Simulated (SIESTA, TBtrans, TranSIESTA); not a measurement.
# Transport through CO in line between two Os chains (relaxed at zero bias, lead layers held), part 2 of 5

Aim: the current through CO in line between two Os chains (relaxed at zero bias, lead layers held) as the bias grows, with the potential solved under bias. The current runs along the third cell vector; the first and last atoms are layers of the leads.

SIESTA 5.4.2, TranSIESTA 5.4.2 and TBtrans 5.4.2; PBE, numerical atomic orbitals (DZP), PseudoDojo norm-conserving files converted to PSML; Green functions with half-infinite leads (the session's first sound run).

So far. Step 2 (Relaxing the channel): The path lists 14 of the run's 15 geometries; the energy of the last one is missing from the table. From the first geometry to the last the energy changes by -2.17 eV. Step 3 (The electrode): SIESTA lists orbital radii in bohr. The longest on the lead's atoms, 6.45 bohr, is 3.41 Å, so two such orbitals overlap up to 6.82 Å; the nearest atoms of layers two apart are 11.40 Å apart.

## 4. Self-consistent junction, 0 V

This step: PBE, numerical atomic orbitals (DZP), PseudoDojo norm-conserving files converted to PSML; open system by non-equilibrium Green functions (TranSIESTA 5.4.2).

System of this step: CO in line between two Os chains as built, then relaxed. The cell holds 14 atoms: 12 Os, 1 C and 1 O. Cell: a = 9.000 Å, b = 9.000 Å, c = 29.627 Å, α = 90.0°, β = 90.0°, γ = 90.0°. Regions: left electrode layer, 4 atoms (4 Os); scattering region, 6 atoms (4 Os, 1 C and 1 O); right electrode layer, 4 atoms (4 Os). Vacuum lies along a and b. The structure's axis is c.

The scattering region is made self-consistent with the leads attached; the density comes from a contour in the complex plane, and the charge is free to flow in or out.

Contents of DEV.fdf:

```
SystemLabel DEV
NumberOfAtoms 14
NumberOfSpecies 3
%block ChemicalSpeciesLabel
  1 76 Os
  2 6 C
  3 8 O
%endblock ChemicalSpeciesLabel
LatticeConstant 1.0 Ang
%block LatticeVectors
  9.000000 0.000000 0.000000
  0.000000 9.000000 0.000000
  0.000000 0.000000 29.626900
%endblock LatticeVectors
AtomicCoordinatesFormat Ang
%block AtomicCoordinatesAndAtomicSpecies
  4.500000 4.500000 1.140000 1
  4.500000 4.500000 3.420000 1
  4.500000 4.500000 5.700000 1
  4.500000 4.500000 7.980000 1
  4.500000 4.500000 10.142804 1
  4.500000 4.500000 12.379856 1
  4.500000 4.500000 14.177936 2
  4.500000 4.500000 15.393354 3
  4.500000 4.500000 17.323839 1
  4.500000 4.500000 19.470920 1
  4.500000 4.500000 21.646900 1
  4.500000 4.500000 23.926900 1
  4.500000 4.500000 26.206900 1
  4.500000 4.500000 28.486900 1
%endblock AtomicCoordinatesAndAtomicSpecies
XC.Functional GGA
XC.Authors PBE
PAO.BasisSize DZP
PAO.EnergyShift 0.01 Ry
PAO.SplitNorm 0.15
Mesh.Cutoff 300 Ry
ElectronicTemperature 300 K
Spin non-polarized
MaxSCFIterations 200
SCF.MustConverge true
SCF.DM.Tolerance 0.002
SCF.H.Tolerance 0.03 eV
TS.SCF.DM.Tolerance 0.0001
TS.SCF.H.Tolerance 2.205e-04 Ry
SCF.Mixer.Method Pulay
SCF.Mixer.Weight 0.1
SCF.Mixer.History 10
WriteMullikenPop 1
%block kgrid.MonkhorstPack
  1 0 0 0.0
  0 1 0 0.0
  0 0 6 0.0
%endblock kgrid.MonkhorstPack
%block TS.Elecs
  Left
  Right
%endblock TS.Elecs
%block TS.Elec.Left
  HS ELEC.TSHS
  DM-init bulk
  chemical-potential Left
  semi-inf-direction -A3
  electrode-position 1
  bulk true
  Eta 0.0001 eV
  Out-of-core true
  tbt.Out-of-core false
%endblock TS.Elec.Left
%block TS.Elec.Right
  HS ELEC.TSHS
  DM-init bulk
  chemical-potential Right
  semi-inf-direction +A3
  electrode-position end -1
  bulk true
  Eta 0.0001 eV
  Out-of-core true
  tbt.Out-of-core false
%endblock TS.Elec.Right
%block TS.ChemPots
  Left
  Right
%endblock TS.ChemPots
%block TS.ChemPot.Left
  mu V/2
  contour.eq
    begin
      C-Left
      T-Left
    end
%endblock TS.ChemPot.Left
%block TS.Contour.C-Left
  part circle
  from -110.0 eV + V/2 to -10 kT + V/2
  points 40
  method g-legendre
%endblock TS.Contour.C-Left
%block TS.Contour.T-Left
  part tail
  from prev to inf
  points 10
  method g-fermi
%endblock TS.Contour.T-Left
%block TS.ChemPot.Right
  mu -V/2
  contour.eq
    begin
      C-Right
      T-Right
    end
%endblock TS.ChemPot.Right
%block TS.Contour.C-Right
  part circle
  from -110.0 eV - V/2 to -10 kT - V/2
  points 40
  method g-legendre
%endblock TS.Contour.C-Right
%block TS.Contour.T-Right
  part tail
  from prev to inf
  points 10
  method g-fermi
%endblock TS.Contour.T-Right
TS.Elecs.Neglect.Principal true
TS.Contours.Eq.Pole 2.5 eV
%block TS.Contours.nEq
  neq
%endblock TS.Contours.nEq
%block TS.Contour.nEq.neq
  part line
  from -|V|/2 - 5 kT to |V|/2 + 5 kT
  delta 0.02 eV
  method mid-rule
%endblock TS.Contour.nEq.neq
SaveElectrostaticPotential true
DM.UseSaveDM true
SolutionMethod transiesta
TS.Voltage 0 eV
TS.SCF.dQ.Converge false
TS.Contours.nEq.Eta 0.005 eV
```

Launch:

```bash
$ OMP_NUM_THREADS=1 mpirun -n 4 siesta DEV.fdf > main.scf0.out
```

Output:

```text
[set-up: chosen lines alone; mixer, timer, moment and ruler lines and repeats of a warning are left out throughout]
                           *  WELCOME TO SIESTA  *
reinit: Reading from file DEV.fdf
reinit: System Label: DEV
Semicore shell(s) with  8 electrons included in the valence for Os
# WARNING: This information might be incomplete!
siesta: System type = chain
initatomlists: Number of atoms, orbitals, and projectors:     14   254   405
redata: Spin configuration                          = none
redata: Mesh Cutoff                                 =   300.0000 Ry
redata: Max. number of SCF Iter                     =      200
Total number of electrons:   202.000000
siesta: k-grid: Number of k-points = 4
ts: Voltage                                         =    0.0000 Volts
ts: Electronic temperature                          =  300.000000 K
ts: Solution method                                 =    BTD
ts:           >> Electrodes <<
ts: >> Left
ts:   Semi-infinite direction for electrode         = negative wrt. E3
ts:   Chemical shift                                =    0.000000 eV
ts:   Electronic temperature                        =  300.000000 K
ts:   Bulk H, S in electrode region                 =    T
ts: >> Right
ts:   Semi-infinite direction for electrode         = positive wrt. E3
ts:   Chemical shift                                =    0.000000 eV
ts:   Electronic temperature                        =  300.000000 K
ts:   Bulk H, S in electrode region                 =    T
ts:            >> Residual contour <<
ts:    Number of poles                              =   16
ts:          >> Equilibrium contour <<
 Left principal cell is perfect!
 Right principal cell is perfect!
Attempting to read DM, EDM from TSDE file... Failed...
Attempting to read DM from file... Failed...
transiesta: Initialization run using siesta
InitMesh: MESH = 96 x 96 x 320 = 2949120
InitMesh: Mesh cutoff (required, used) =   300.000   314.456 Ry
[...]
iscf     Eharris(eV)        E_KS(eV)     FreeEng(eV)     dDmax    Ef(eV) dHmax(eV)
   scf:    1   -33432.202310   -33532.796699   -33532.884074  1.165068 -2.468844 24.826072
   scf:    2   -32914.185427   -33365.458960   -33365.526196  2.005636 -2.620529 99.720367
   scf:    3   -33557.654422   -33532.096927   -33532.130018  0.972137 -2.911931 36.501512
   scf:    4   -33377.482173   -33514.838815   -33514.872086  1.558624 -2.964924 46.763634
   scf:    5   -33495.146946   -33527.266608   -33527.316339  0.484861 -3.145520 30.522013
   scf:    6   -33511.936849   -33535.747091   -33535.861191  0.397327 -3.438660 32.814873
   scf:    7   -33531.850618   -33537.870957   -33537.989391  0.285557 -3.642082 37.930143
   scf:    8   -33567.281492   -33559.503860   -33559.612464  0.333196 -3.924015 16.151915
   scf:    9   -33565.297554   -33567.059137   -33567.157442  0.228910 -4.172255  3.279772
   scf:   10   -33566.583365   -33567.093757   -33567.191506  0.096230 -4.182878  3.917409
   scf:   11   -33567.777778   -33567.724137   -33567.820934  0.063961 -4.254078  0.887412
   scf:   12   -33567.605661   -33567.726926   -33567.823776  0.026392 -4.244283  1.280285
   scf:   13   -33567.678953   -33567.744280   -33567.841308  0.026218 -4.250134  1.151490
   scf:   14   -33567.776523   -33567.780010   -33567.877200  0.014843 -4.256929  0.192876
   scf:   15   -33567.781783   -33567.782458   -33567.879918  0.006192 -4.253624  0.270171
   scf:   16   -33567.783560   -33567.785063   -33567.882671  0.006897 -4.247953  0.245667
   scf:   17   -33567.788993   -33567.788512   -33567.886518  0.009382 -4.238612  0.184867
   scf:   18   -33567.790214   -33567.789822   -33567.888030  0.007066 -4.235613  0.100912
   scf:   19   -33567.789523   -33567.789972   -33567.888219  0.002707 -4.236083  0.083370
   scf:   20   -33567.789899   -33567.790179   -33567.888519  0.002470 -4.234694  0.062478
   scf:   21   -33567.790205   -33567.790372   -33567.888893  0.002533 -4.235629  0.037771
   scf:   22   -33567.789741   -33567.790244   -33567.888772  0.001874 -4.235622  0.069730
   scf:   23   -33567.790259   -33567.790355   -33567.888932  0.001072 -4.234560  0.056511
   scf:   24   -33567.790349   -33567.790396   -33567.889059  0.000930 -4.233315  0.030342
[... further lines left out ...]
ts-q:    73.503    62.869     0.948    62.869     0.972  0.293E+00
ts-scf:    7   -40912.841463   -40913.119073   -40913.119073  0.047057 -4.233181  2.418690
ts-q:    73.157    62.869     0.953    62.869     0.969 -0.524E-01
ts-scf:    8   -40910.531382   -40912.030159   -40912.030159  0.059829 -4.233181  1.171263
ts-q:    73.426    62.869     0.988    62.869     0.997  0.279E+00
ts-scf:    9   -40918.334113   -40915.410453   -40915.410453  0.060752 -4.233181  1.944278
ts-q:    73.303    62.869     0.983    62.869     0.992  0.147E+00
ts-scf:   10   -40913.702753   -40914.570532   -40914.570532  0.025203 -4.233181  0.768704
ts-q:    73.141    62.869     0.988    62.869     0.996 -0.591E-02
ts-scf:   11   -40914.357642   -40914.510901   -40914.510901  0.024284 -4.233181  0.647197
ts-q:    73.198    62.869     0.984    62.869     0.993  0.436E-01
ts-scf:   12   -40914.229298   -40914.371856   -40914.371856  0.006856 -4.233181  0.210925
ts-q:    73.208    62.869     0.986    62.869     0.994  0.575E-01
ts-scf:   13   -40914.845121   -40914.608824   -40914.608824  0.003188 -4.233181  0.075726
ts-q:    73.214    62.869     0.986    62.869     0.994  0.625E-01
ts-scf:   14   -40914.545753   -40914.577249   -40914.577249  0.001236 -4.233181  0.010933
ts-q:    73.214    62.869     0.986    62.869     0.994  0.628E-01
ts-scf:   15   -40914.551693   -40914.564473   -40914.564473  0.000642 -4.233181  0.010784
ts-q:    73.214    62.869     0.986    62.869     0.994  0.622E-01
ts-scf:   16   -40914.560789   -40914.562649   -40914.562649  0.000586 -4.233181  0.011153
ts-q:    73.214    62.869     0.986    62.869     0.994  0.630E-01
ts-scf:   17   -40914.554093   -40914.558356   -40914.558356  0.000243 -4.233181  0.000981
ts-q:    73.214    62.869     0.986    62.869     0.994  0.630E-01
ts-scf:   18   -40914.557655   -40914.558007   -40914.558007  0.000025 -4.233181  0.000460
SCF Convergence by DM+H criterion
max |DM_out - DM_in|         :     0.0000253593
max |H_out - H_in|      (eV) :     0.0004604028
     Q(TS) - Q(dev)          :     0.0629676513
SCF cycle converged after 18 iterations
[...]
siesta: E_KS(eV) =           -33569.5931
[...]
Max   10.086756    constrained
[...]
Max   10.086756    constrained
[...]
transiesta: Charge distribution, target =    202.00000
Total charge                  [Q]  :    202.06297
Device                        [D]  :     73.21431
Left                          [E1] :    62.86911
Left                 / device [C1] :     0.98593
Right                         [E2] :    62.86911
Right                / device [C2] :     0.99363
Other                         [O]  :      1.13089
Excess charge                [dQ]  :  6.29677E-02
[...]
siesta: Final energy (eV):
siesta:  Band Struct. =   -6478.813480
siesta:       Kinetic =    9617.353572
siesta:       Hartree =   24961.157993
siesta:         Edftu =       0.000000
siesta:       Eso     =       0.000000
siesta:    Ext. field =       0.000000
siesta:         Exch. =   -6454.665786
siesta:         Corr. =    -423.975921
siesta:     Bulk bias =       0.000000
siesta:   Exch.-corr. =   -6878.641707
siesta:  Ion-electron =  -61239.719952
siesta:       Ion-ion =     -29.743050
siesta:       Ekinion =       0.000000
siesta: D3 dispersion =       0.000000
siesta:         Total =  -33569.593143
ts:         E-dN  =       0.000000
ts:     Band Stru =   -2280.014433
ts:       Kinetic =    3492.102731
ts:      Ion-elec =  -62459.433973
ts:         Total =  -40914.558007
siesta:         Fermi =      -4.233181
siesta: Atomic forces (eV/Ang):
siesta:      1    0.000000    0.000000   -0.006597
siesta:      2    0.000000    0.000000   -0.039518
siesta:      3    0.000000   -0.000000    0.714770
siesta:      4   -0.000000   -0.000000    6.874783
siesta:      5   -0.000000    0.000000  -10.086756
siesta:      6    0.000000   -0.000000    0.007340
siesta:      7    0.000000   -0.000000    0.354519
siesta:      8    0.000000   -0.000000   -0.390664
siesta:      9   -0.000000    0.000000    0.330868
siesta:     10    0.000000   -0.000000    8.468720
siesta:     11    0.000000    0.000000   -5.105652
siesta:     12    0.000000    0.000000   -1.198929
siesta:     13    0.000000    0.000000    0.039116
siesta:     14   -0.000000   -0.000000    0.006560
siesta: ----------------------------------------
siesta:    Tot    0.000000    0.000000   -0.031442
[...]
WARNING: BASIS_ENTHALPY and BASIS_HARRIS_ENTHALPY files are deprecated. They will be removed in future releases.
[...]
Mulliken Atomic Populations:
Atom #   charge [q] valence [e]  Species
     1    -0.000000   16.000000  Os
     2     0.000000   16.000000  Os
     3    -0.004927   16.004927  Os
     4     0.077410   15.922590  Os
     5    -0.094714   16.094714  Os
     6     0.030717   15.969283  Os
     7    -0.304513    4.304513  C
     8     0.086927    5.913073  O
     9     0.171622   15.828378  Os
    10    -0.094125   16.094125  Os
    11     0.075300   15.924700  Os
    12    -0.006665   16.006665  Os
    13    -0.000000   16.000000  Os
    14     0.000000   16.000000  Os
--------------------
 Total    -0.062968
[...]
dhscf: Vacuum level (max, mean) =    0.152648    0.053453 eV
[...]
Job completed
Job completed
```

Wall time 29 s (4 MPI ranks of Arm Neoverse V2, shared host); peak memory 1.1 GiB.

This step gave:

| Property | Result |
| --- | --- |
| orbitals | 254 |
| excess charge of the open region | 0.063 e |

The open region is not held to a fixed charge; it ends 0.063 electron over neutrality, which can shift levels. The largest force on an atom between the electrode layers and over 3 Å from them is 0.39 eV/Å.

## 5. Transmission at zero bias

This step: PBE, numerical atomic orbitals (DZP), PseudoDojo norm-conserving files converted to PSML; open system by non-equilibrium Green functions (TBtrans 5.4.2).

With the Hamiltonian fixed, the transmission follows on an energy grid along the real axis; no further self-consistency is needed.

Contents of TBT.fdf:

```
TS.Voltage 0 eV
%block TBT.k
  1 0 0 0.0
  0 1 0 0.0
  0 0 1 0.0
%endblock TBT.k
%block TBT.Contour.line
  from -2.0125 eV to 2.0125 eV
  delta 0.025 eV
  method mid-rule
%endblock TBT.Contour.line
TBT.T.Bulk true
TBT.DOS.Gf true
TBT.T.Eig 3
TBT.Elecs.Eta 0.0001 eV
TBT.DOS.A true
TBT.Current.Orb true
%include DEV.fdf
```

Launch:

```bash
$ OMP_NUM_THREADS=1 mpirun -n 4 tbtrans TBT.fdf > main.tbt0.out
```

Output:

```text
[set-up: chosen lines alone; mixer, timer, moment and ruler lines and repeats of a warning are left out throughout]
                           *  WELCOME TO TBtrans  *
reinit: Reading from file TBT.fdf
reinit: System Label: DEV
tbt: Number of transport k-points = 1
tbt: Electronic temperature (reference)             =  300.0000 K
tbt: No applied bias
tbt:           >> Electrodes <<
tbt: >> Left
tbt:   Chemical shift                               =    0.000000 eV
tbt:   Electronic temperature                       =  300.000000 K
tbt:   Electrode self-energy imaginary Eta          =  0.1000E-03 eV
tbt: >> Right
tbt:   Chemical shift                               =    0.000000 eV
tbt:   Electronic temperature                       =  300.000000 K
tbt:   Electrode self-energy imaginary Eta          =  0.1000E-03 eV
ts:              >> TBtrans contour <<
 Left principal cell is perfect!
 Right principal cell is perfect!
Region (6): [A]-device
  [ 5 -- 10 ]
  [ 1 -- 4 ]
  [ 5 -- 8 ]
  [ 11 -- 14 ]
  [ 7 -- 10 ]
Region (2): [TRI] device region
tbt: [memory] sum of electrode and sparse: 1.281 MB
tbt: Estimated file size of DEV.TBT.nc: 5.225 MB
[...]
Currents (ensure entire Fermi function window):
Left -> Right, V [V] / I [A]:  0.00000     V /  0.00000     A
Left -> Right, V [V] / P [W]:  0.00000     V /  0.00000     W
```

Run time: 2.6 s. Hardware: 4 MPI ranks; peak memory 0.17 GiB.

Numbers from this step:

```yaml
transmission_at_the_fermi_level: 0.9732
open_channels_of_the_lead: 5.997
conductance: 0.9736 G₀
thermopower: -0.2313 μV/K
```

One spin. Transmission against energy, zero at the Fermi level:

| energy (eV) | transmission |
| --- | --- |
| -2.000 | 0.948 |
| -1.900 | 0.983 |
| -1.800 | 1.01 |
| -1.700 | 1.03 |
| -1.600 | 1.04 |
| -1.500 | 1.04 |
| -1.425 | 1.04 |
| -1.400 | 1.04 |
| -1.300 | 1.04 |
| -1.200 | 1.03 |
| -1.100 | 1.03 |
| -1.000 | 1.02 |
| -0.900 | 1.02 |
| -0.800 | 1.01 |
| -0.700 | 1.00 |
| -0.600 | 0.995 |
| -0.500 | 0.988 |
| -0.400 | 0.981 |
| -0.300 | 0.976 |
| -0.200 | 0.973 |
| -0.100 | 0.972 |
| 0.000 | 0.973 |
| 0.100 | 0.978 |
| 0.200 | 0.986 |
| 0.300 | 0.997 |
| 0.400 | 1.01 |
| 0.500 | 1.03 |
| 0.600 | 1.05 |
| 0.700 | 1.07 |
| 0.800 | 1.09 |
| 0.900 | 1.11 |
| 1.000 | 1.13 |
| 1.100 | 1.15 |
| 1.200 | 1.17 |
| 1.250 | 1.21 |
| 1.300 | 1.15 |
| 1.400 | 1.16 |
| 1.425 | 1.16 |
| 1.500 | 1.16 |
| 1.600 | 1.15 |
| 1.700 | 1.13 |
| 1.800 | 1.12 |
| 1.900 | 1.10 |
| 2.000 | 1.08 |

Mulliken DOS an atom, one spin over height of the atomic layer and energy from the Fermi level.

Ten even steps from '_' (0.06 states/eV) to '@' (2.43 states/eV), each cell a mean:
```
____________
____________
____________
..__________
--..____..==
::..____..::
::..____..::
....____....
==::____--==
@@**____##@@
==##____##++
::@@____%%::
..@@____%%..
..**____##__
::++____++__
--==____==..
==--____--::
++--____--::
::::____::__
..::____::__
..::____..__
..::____....
```
Columns: height of the atomic layer (Å) from 10.1 to 19.5 (not evenly spaced); rows upwards: energy from the Fermi level (eV) from -2 to 2.

One spin. Open channels of the lead against energy, zero at the Fermi level:

| energy (eV) | open channels of the lead |
| --- | --- |
| -2.000 | 4.00 |
| -1.900 | 4.00 |
| -1.800 | 4.00 |
| -1.700 | 4.00 |
| -1.600 | 4.00 |
| -1.500 | 4.00 |
| -1.400 | 4.00 |
| -1.300 | 4.00 |
| -1.200 | 5.99 |
| -1.100 | 6.00 |
| -1.000 | 6.00 |
| -0.900 | 6.00 |
| -0.800 | 6.00 |
| -0.700 | 6.00 |
| -0.600 | 6.00 |
| -0.500 | 6.00 |
| -0.400 | 6.00 |
| -0.300 | 6.00 |
| -0.200 | 6.00 |
| -0.100 | 6.00 |
| 0.000 | 6.00 |
| 0.100 | 6.00 |
| 0.200 | 6.00 |
| 0.300 | 6.00 |
| 0.400 | 5.98 |
| 0.500 | 4.00 |
| 0.600 | 4.00 |
| 0.700 | 4.00 |
| 0.800 | 4.00 |
| 0.900 | 4.00 |
| 1.000 | 4.00 |
| 1.100 | 4.00 |
| 1.200 | 4.00 |
| 1.300 | 3.00 |
| 1.400 | 3.00 |
| 1.500 | 3.00 |
| 1.600 | 3.00 |
| 1.700 | 3.00 |
| 1.800 | 3.00 |
| 1.900 | 3.00 |
| 2.000 | 3.00 |

The density of states, device has structure finer than the step of the table below, so its rows give means over 0.1 eV, whole bins alone (the curve runs from -2 to 2 eV). Peaks (eV: height): 0.40: 24.3, 1.25: 7.67.

One spin; device region. Density of states, device against energy, zero at the Fermi level; means over each step:

| energy (eV) | density of states, device (states/eV) |
| --- | --- |
| -1.9 | 2.19 |
| -1.8 | 2.11 |
| -1.7 | 2.04 |
| -1.6 | 1.99 |
| -1.5 | 1.95 |
| -1.4 | 2.03 |
| -1.3 | 2.76 |
| -1.2 | 3.94 |
| -1.1 | 3.85 |
| -1.0 | 3.74 |
| -0.9 | 3.68 |
| -0.8 | 3.69 |
| -0.7 | 3.76 |
| -0.6 | 3.92 |
| -0.5 | 4.20 |
| -0.4 | 4.63 |
| -0.3 | 5.19 |
| -0.2 | 5.76 |
| -0.1 | 6.14 |
| 0.0 | 6.33 |
| 0.1 | 6.51 |
| 0.2 | 6.97 |
| 0.3 | 8.42 |
| 0.4 | 11.2 |
| 0.5 | 1.93 |
| 0.6 | 1.97 |
| 0.7 | 2.03 |
| 0.8 | 2.11 |
| 0.9 | 2.23 |
| 1.0 | 2.40 |
| 1.1 | 2.73 |
| 1.2 | 4.15 |
| 1.3 | 2.24 |
| 1.4 | 1.27 |
| 1.5 | 1.24 |
| 1.6 | 1.23 |
| 1.7 | 1.22 |
| 1.8 | 1.22 |
| 1.9 | 1.22 |

The eigenchannel transmission by energy, zero at the Fermi level:

| energy (eV) | channel 1 = channel 2 | channel 3 |
| --- | --- | --- |
| -2.000 | 0.447 | 0.0548 |
| -1.800 | 0.477 | 0.0556 |
| -1.600 | 0.489 | 0.0572 |
| -1.400 | 0.490 | 0.0603 |
| -1.200 | 0.484 | 0.0653 |
| -1.000 | 0.475 | 0.0718 |
| -0.800 | 0.465 | 0.0780 |
| -0.600 | 0.457 | 0.0810 |
| -0.400 | 0.451 | 0.0793 |
| -0.200 | 0.449 | 0.0746 |
| 0.000 | 0.452 | 0.0689 |
| 0.200 | 0.461 | 0.0638 |
| 0.400 | 0.475 | 0.0596 |
| 0.600 | 0.495 | 0.0566 |
| 0.800 | 0.518 | 0.0545 |
| 1.000 | 0.540 | 0.0535 |
| 1.200 | 0.556 | 0.0563 |
| 1.400 | 0.560 | 0.0378 |
| 1.600 | 0.552 | 0.0440 |
| 1.800 | 0.535 | 0.0474 |
| 2.000 | 0.515 | 0.0501 |

The conductance is 0.974 G0. The largest eigenchannels at the Fermi level pass 0.45, 0.45 and 0.069. By hand: With G0 = 2e²/h = 77.48 µS, G = 0.974 × 77.48 µS = 75.4 µS, a resistance of 13.3 kΩ. The shot noise follows from the channels: F = ΣT(1 − T)/ΣT = 0.560 / 0.972 = 0.58.

(Part 2 of 5 ends here.)

[Logs are printed without paths, hosts, clocks, repeated set-up lines and the standing remarks that a program may print on its own settings, such as how far it seeks lower states.]

[Hosts, paths, dates, database ids (printed as entryN), source tags and the programs' standing remarks are cut or masked in the printed files.]

[The hand estimate by Mott's formula is printed only where it lies within 25 % of the full integral.]
